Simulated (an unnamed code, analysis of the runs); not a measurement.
# Scatterers in a linear Pt chain, part 3 of 5

Wanted: T(E), conductance and thermopower of the chain with each of a few defects.

unnamed code; DFT PBE, plane waves, PAW; relaxation of a chain's period (the session's first sound run).

So far, channels at the energy nearest the Fermi level, one spin: step 3 (the wire at its relaxed period) 4.

## 5. Transmission, 13 atoms

This step: DFT PBE, plane waves, PAW; transmission of a junction in a chain (unnamed code).

The cell is now read as a scatterer between two semi-infinite leads, named by two sites one period apart. The scattering states in its self-consistent potential are matched to the leads' states at each energy. One point across is taken, as for a wire in vacuum.

Contents of input.yaml:

```yaml
crystal:
  lattice:
    - [7.5, 0.0, 0.0]
    - [0.0, 7.5, 0.0]
    - [0.0, 0.0, 29.4897103835]
  atoms:
    - { symbol: Pt, position: [0.5, 0.5, -2.0e-10] }
    - { symbol: Pt, position: [0.5, 0.5, 0.0797402263] }
    - { symbol: Pt, position: [0.5, 0.5, 0.1594804528] }
    - { symbol: Pt, position: [0.5, 0.5, 0.2392206793] }
    - { symbol: Pt, position: [0.5, 0.5, 0.31856397] }
    - { symbol: Pt, position: [0.5, 0.5, 0.4016184057] }
    - { symbol: C, position: [0.5, 0.5, 0.4610669701] }
    - { symbol: Pt, position: [0.5, 0.5, 0.5205353434] }
    - { symbol: Pt, position: [0.5, 0.5, 0.6036543846] }
    - { symbol: Pt, position: [0.5, 0.5, 0.6829642204] }
    - { symbol: Pt, position: [0.5, 0.5, 0.7607793208] }
    - { symbol: Pt, position: [0.5, 0.5, 0.8405195473] }
    - { symbol: Pt, position: [0.5, 0.5, 0.9202597738] }
kpoints:
  mp_grid: { grid: [1, 1, 5] }
scf:
  occupations: { method: fermi_dirac, width: 0.05 }
hamiltonian:
  xc: pbe
output:
  transmission:
    e_range: [-2, 2]
    de: 0.035
    kmesh: [1, 1]
    reduced_basis: true
    leads: [[12, 0]]
  dos: { projected: true, e_range: [-4, 3] }
  write_potential: true
  write_density: true
  volumetric_format: npy
  elf: true
```

Started as:

```bash
$ dft run input.yaml --threads 4 --pin off --max-ram 8192MiB --backend cpu --events-out ev --progress --plain --runs-dir out
```

Numbers of over 12 decimals in the logs are rounded to 6 here.

Log:

```text
[...]
Crystal: 13 atoms, lattice volume = 1658.796 Å³
Basis set: ecut = 420 eV, 32539 PW (Γ)
Bands: 132, of which v1, the nominal top of the filled ones, is band 110 counted from 1 (109 counted from 0)
Symmetry: 8 space group operations
[...]
k-points: 3 of 5 (time reversal used)
[...]
SCF iter   1: F=—  HF=-150494.887720 eV  |F-HF|=—  |Δ(HF+E_count)|=         —  Δρ=9.46e-3  dr2=4.58e0  ethr=1.77e-3  ⟨swp⟩=6.0  Hψ=1469  notcnv=0  defer=7
[...]
SCF iter  11: F=-150494.714939 eV  HF=-150494.714939 eV  |F-HF|=1.58e-8  |Δ(HF+E_count)|=   3.17e-8  Δρ=9.83e-7  dr2=3.62e-8  ethr=4.55e-11  ⟨swp⟩=11.3  Hψ=1081  notcnv=0
SCF 1 converged in 11 iterations: F = -150494.714939 eV  dr2 = 3.62e-8
[...]
transmission: 37 of 222 steps passed
transmission: 74 of 222 steps passed
[...]
transmission: 222 of 222 steps passed
WARN: The output density's exchange-correlation potential varies sharply where the density is thin. Do not read a vacuum level from v_tot or v_xc, or from such a field of the output density. On a cell that repeats whose density bears no net charge and no dipole along the vacuum's axis use v_es (v_loc + v_h of the components); under efield.dipole_correction with no amplitude use v_es + v_field, which holds any externa [...]
SCF converged after 11 iterations
Free energy (F): -150494.714939 eV
[...]
Internal energy: -150494.583817 eV  (E = F + TS)
E sigma→0 (E₀):  -150494.649378 eV
Entropy (-TS):   -0.131123 eV (-10.086 meV/atom)
Fermi energy:    -2.892658 eV
[...]
--- Band table (eV) ---
  k-point 0: bands = [... 106 lower, -3.1940, -3.0289, -3.0289, -2.9278, -2.7749, -2.7749, -2.7322, -2.7232, ... 18 higher]
  k-point 1: bands = [... 106 lower, -3.2009, -3.1475, -3.1475, -2.9490, -2.8222, -2.6707, -2.6707, -2.6170, ... 18 higher]
  k-point 2: bands = [... 106 lower, -3.3136, -3.3136, -3.1947, -2.9980, -2.8370, -2.6052, -2.5429, -2.5429, ... 18 higher]
--- Transmission ---
  basis      : 497 plane waves across, 37 finite elements along
  points     : 1, standing for a mesh of 1 x 1
[...]
crystal 0  : Pt1, at the sites [12, 0], period 2.3515 Å, over 16.46 Å; its Hamiltonian steps by up to 97.7 meV: too much for a lead, lay more layers or, if its atoms are ordered, name the step of that order
[...]
filled         : 78.5 meV under the level at which it is neutral
    channels       : 4.000000e0 a spin
[...]
junction   : crystal 0 to crystal 0, 0.48 to 27.62 Å
    transmission   : 2.124887e0 a spin
    error estimate : 4.067407e-4 a spin from the reduction of the transverse basis, at the most 2.075382e-3 at -0.495000 eV
    conductance    : 2.9288e14 S/m² at 300 K (2.9289e14 on every other energy)
    error estimate : 0.0 % from the energy spacing and 0.0 % from band edges of the leads and from resonances (wavevectors taken as independent; lower de), 0.0 % from the reduction of the transverse basis, 0.8 % from the steps of its leads' Hamiltonians or their offsets (lay more layers), 0.5 % from the distance to neutral
    resistance     : 1.5994e-3 Ω µm² beyond half of each lead's own
```

Elapsed: 65 s, on 4 threads of Arm Neoverse V1, shared host; peak memory 2.9 GiB; 4.1 min of CPU time.

Numbers from this step:

```yaml
energy_at_zero_smearing: -150494.6494 eV
transmission_at_the_energy_nearest_the_fermi_level_one_spin: 2.125
step_of_the_lead_s_hamiltonian: 97.7 meV
conductance_of_the_junction: 2.126 G₀
```

The transmission, one spin by energy, zero at the Fermi level:

```
energy (eV)  transmission, one spin
     -2.000                    2.11
     -1.895                    2.06
     -1.790                    1.71
     -1.685                    2.13
     -1.615                    2.13
     -1.510                    2.20
     -1.405                    2.24
     -1.300                    2.15
     -1.195                    2.14
     -1.125                    2.82
     -1.090                    2.74
     -0.985                    1.96
     -0.915                    1.87
     -0.810                    1.81
     -0.705                    1.80
     -0.600                    1.82
     -0.495                    2.11
     -0.390                    1.92
     -0.285                    2.00
     -0.215                    2.06
     -0.110                    2.12
     -0.005                    2.12
      0.100                    2.14
      0.135                    2.16
      0.205                    2.13
      0.310                    1.94
      0.415                    1.77
      0.485                    1.66
      0.590                    1.45
      0.695                    1.24
      0.800                    1.08
      0.905                   0.959
      1.010                   0.879
      1.115                   0.846
      1.185                   0.825
      1.290                   0.797
      1.395                   0.771
      1.500                   0.747
      1.605                   0.725
      1.710                   0.706
      1.815                   0.688
      1.885                   0.677
```

The open channels of the lead, one spin by energy, zero at the Fermi level:

energy (eV), open channels of the lead, one spin and a bar from the least value:
```
    -2.00       3.00 ############
    -1.90       3.00 ############
    -1.79       3.00 ############
    -1.69       4.00 ##################
    -1.58       4.00 ##################
    -1.48       6.00 ##############################
    -1.37       6.00 ##############################
    -1.23       6.00 ##############################
    -1.12       6.00 ##############################
    -1.02       6.00 ##############################
    -0.92       6.00 ##############################
    -0.81       6.00 ##############################
    -0.70       6.00 ##############################
    -0.60       6.00 ##############################
    -0.49       6.00 ##############################
    -0.39       4.00 ##################
    -0.28       4.00 ##################
    -0.18       4.00 ##################
    -0.07       4.00 ##################
    -0.01       4.00 ##################
     0.07       4.00 ##################
     0.17       4.00 ##################
     0.28       4.00 ##################
     0.38       4.00 ##################
     0.48       3.00 ############
     0.59       3.00 ############
     0.69       3.00 ############
     0.80       3.00 ############
     0.91       3.00 ############
     1.01       1.00 
     1.11       1.00 
     1.22       1.00 
     1.36       1.00 
     1.47       1.00 
     1.57       1.00 
     1.68       1.00 
     1.78       1.00 
     1.89       1.00 
     1.99       1.00
```

Projected DOS an atom over height of the atomic layer and energy from the Fermi level. Layers: Pt Pt Pt Pt Pt C Pt Pt Pt Pt Pt Pt Pt (hydrogen named only where alone); broadened by a Gaussian of 0.15 eV, since few k-points sample the long cell.

Ten even steps from '0' (0.07 states/eV) to '9' (7.78 states/eV), each cell a mean:
```
0000000000000
0000000000000
1000000000111
1110000011122
1121000121111
2222000222211
1123101221122
2247202742255
4437303733455
5534707435544
5445909544544
5564404453555
5752101268544
2211000134211
0100101101101
0101101101001
0101101100000
0000101100000
1011000100100
0111000110111
0121000110022
2320000011001
```
Columns: height of the atomic layer (Å) from 2.35 to 29.5 (not evenly spaced); rows upwards: energy from the Fermi level (eV) from -3.98 to 1.47.

Valence density in the ca plane at fractional y = 0.500, with atoms of Pt and C within 0.2 Å of it. It is the smooth field of the valence electrons, not physical close to the nuclei.

Ten steps, logarithmic in the rise over the least value, from '0' (0 e/Å³) to '9' (11 e/Å³), each cell a mean:
```
00000000000000000000000000000000000000000000
00000000000000000000000000000000000000000000
00000000000000000000000000000000000000000000
00000000000000000000000000000000000000000000
00000000000000000000000000000000000000000000
11000011100011100001110000000110000111000011
32211223211223221122321111112332111232211223
65423466432356532245653333334664323565422456
98644788753589863368985555557887435788644689
99755899864799974479996666668998546899755899
99745799854689974479986555558998536899744799
77533577643467753357764444446776334677533577
44222344322234322224432222223443212344322344
11111111111111111111111100011111101111111111
00000000000000000000000000000000000000000000
00000000000000000000000000000000000000000000
00000000000000000000000000000000000000000000
00000000000000000000000000000000000000000000
00000000000000000000000000000000000000000000
00000000000000000000000000000000000000000000
```
Columns run along c (16.0 Å, from fractional 0.16 to 0.70 of the cell), rows up along a (7.5 Å). Atoms in or near the plane, at fractional coordinates: Pt at (0.24, 0.50), Pt at (0.32, 0.50), Pt at (0.40, 0.50), C at (0.46, 0.50), Pt at (0.52, 0.50), Pt at (0.60, 0.50), Pt at (0.68, 0.50).

ELF in the ca plane at fractional y = 0.500, with atoms of Pt and C within 0.2 Å of it. It is the smooth field of the valence electrons, not physical close to the nuclei.

Ten even steps from '0' (0.00) to '9' (0.75), each cell a mean:
```
00000000000000000000000000000000000000000000
00000000000000000000000000000000000000000000
00000000000000000000000000000000000000000000
11000011100011100011110000001111000111000011
22111122211122211122221000012222111122111122
33222333322233322233332222223333222333222233
44333344333344433334443455534444333344333344
65444466433456543346654799854664333566433466
88544688743578854358875998956886335788643688
99744899853689874379985953967998436899744799
98644789743689864368985975967987335898744789
86444577534467744347764899955775334677543577
54333455433345433335544577644554333454433355
44333344322333332234433333333443322333322344
32211223211222221123322111112332212222211233
11100111110111110112211000001221101111100111
00000000000000000001100000000110000000000000
00000000000000000000000000000000000000000000
00000000000000000000000000000000000000000000
00000000000000000000000000000000000000000000
```
Columns run along c (16.0 Å, from fractional 0.16 to 0.70 of the cell), rows up along a (7.5 Å). Atoms in or near the plane, at fractional coordinates: Pt at (0.24, 0.50), Pt at (0.32, 0.50), Pt at (0.40, 0.50), C at (0.46, 0.50), Pt at (0.52, 0.50), Pt at (0.60, 0.50), Pt at (0.68, 0.50).

Electrostatic potential energy in the ca plane at fractional y = 0.500, with atoms of Pt and C within 0.2 Å of it. With pseudopotentials it is smooth inside the atoms' cores, unlike the true potential.

Ten even steps from '0' (-77 eV) to '9' (3 eV), each cell a mean:
```
99999999999999999999999999999999999999999999
99999999999999999999999999999999999999999999
99999999999999999999999999999999999999999999
99999999999999999999999999999999999999999999
99999999999999999999999999999999999999999999
99999999999999999999999999999999999999999999
99999999999999999999999999999999999999999999
56899766789865689986578988997667898766899865
01587411378621258851026754773113786311487410
00376100157400037720004510451001685000276200
00477200168400048730015621562002685100377300
34788633588743478864347877885335898534688633
88999888899988899998889999998888999888999888
99999999999999999999999999999999999999999999
99999999999999999999999999999999999999999999
99999999999999999999999999999999999999999999
99999999999999999999999999999999999999999999
99999999999999999999999999999999999999999999
99999999999999999999999999999999999999999999
99999999999999999999999999999999999999999999
```
Columns run along c (16.0 Å, from fractional 0.16 to 0.70 of the cell; values clipped at the 3rd and 97th percentile), rows up along a (7.5 Å). Atoms in or near the plane, at fractional coordinates: Pt at (0.24, 0.50), Pt at (0.32, 0.50), Pt at (0.40, 0.50), C at (0.46, 0.50), Pt at (0.52, 0.50), Pt at (0.60, 0.50), Pt at (0.68, 0.50).

By hand: the program gives 2.9288 × 10^14 S/m² over the cell's cross-section of 56.25 Å² = 5.625 × 10^-19 m², so one cell conducts 1.647 × 10^-4 S. Divided by G0 = 2e²/h = 7.748 × 10^-5 S this is 2.13 G0, a resistance of 6.07 kΩ.

The conductance is 2.13 G₀, with 4 channels a spin open in the lead. The lead's Hamiltonian steps by 97.7 meV, which the program calls too much for a lead.

## 6. Conductance and thermopower from T(E), 13 atoms

This step: Landauer integrals over the computed T(E), interpolated linearly between its energies (analysis of the runs above).

Conductance and thermopower are moments of T(E) over the thermal window; sliding the window along E stands for a gate that leaves T(E) rigid.

Numbers from this step:

| Quantity | Value |
| --- | --- |
| conductance at 300 K, interpolated from T(E) | 2.126 G₀ |
| thermopower at 300 K | -0.3601 μV/K |
| Lorenz number over L0 | 0.9996 |

T(E) held rigid; rough near sharp steps of T(E). The conductance at 300 K by shift of the leads' level:

```csv
shift of the leads' level (eV),conductance at 300 K (G₀)
-1.65,2.13
-1.55,2.17
-1.40,2.22
-1.30,2.16
-1.20,2.25
-1.10,2.56
-0.95,1.93
-0.85,1.83
-0.75,1.81
-0.65,1.81
-0.50,1.95
-0.40,1.93
-0.30,1.99
-0.15,2.09
-0.05,2.12
0.05,2.13
0.15,2.14
0.30,1.96
0.40,1.80
0.50,1.63
0.65,1.33
0.75,1.15
0.85,1.02
0.95,0.924
1.10,0.851
1.20,0.821
1.30,0.794
1.40,0.770
1.55,0.737
1.65,0.717
```

T(E) held rigid; rough near sharp steps of T(E). The thermopower at 300 K by shift of the leads' level:

```csv
shift of the leads' level (eV),thermopower at 300 K (μV/K)
-1.6,-1.42
-1.4,0.948
-1.2,-10.7
-1.0,13.8
-0.8,1.06
-0.6,-2.30
-0.4,-0.666
-0.2,-2.34
0.0,-0.360
0.2,3.29
0.4,6.59
0.6,10.3
0.8,9.05
1.0,4.59
1.2,2.51
1.4,2.24
1.6,1.99
```

The two levels move by half the bias each and T(E) is held rigid. Current from the zero-bias T(E) against bias:

```
bias (V)  current from the zero-bias T(E) (μA)
   0.000                                     0
   0.100                                  16.5
   0.200                                  33.0
   0.300                                  49.4
   0.400                                  65.7
   0.500                                  81.7
   0.600                                  97.3
   0.700                                   112
   0.800                                   127
   0.900                                   141
   1.000                                   155
   1.100                                   169
   1.200                                   182
   1.300                                   194
   1.400                                   206
   1.500                                   218
   1.600                                   229
   1.700                                   240
   1.800                                   251
   1.900                                   262
   2.000                                   273
```

By hand, Mott's formula: S = −(π²k²T/3e) d ln T/dE, and π²k²T/3e = 7.33 μV/K × eV at 300 K. The computed T is 2.12 at -0.075 eV and 2.13 at +0.065 eV, so d ln T/dE ≈ 0.0361 per eV and S ≈ -0.264 μV/K, against -0.360 from the integrals.

The thermopower is -0.360 μV/K. The Lorenz ratio is 1.00, where the Wiedemann-Franz law gives 1. Moving the level by up to 0.1 eV either way gives -0.97 to -0.30 μV/K.

(Continued in part 4 of 5.)

[Logs are printed without paths, hosts, clocks, repeated set-up lines and the standing remarks that a program may print on its own settings, such as how far it seeks lower states.]

[Hosts, paths, dates, database ids (printed as entryN), source tags and the programs' standing remarks are cut or masked in the printed files.]
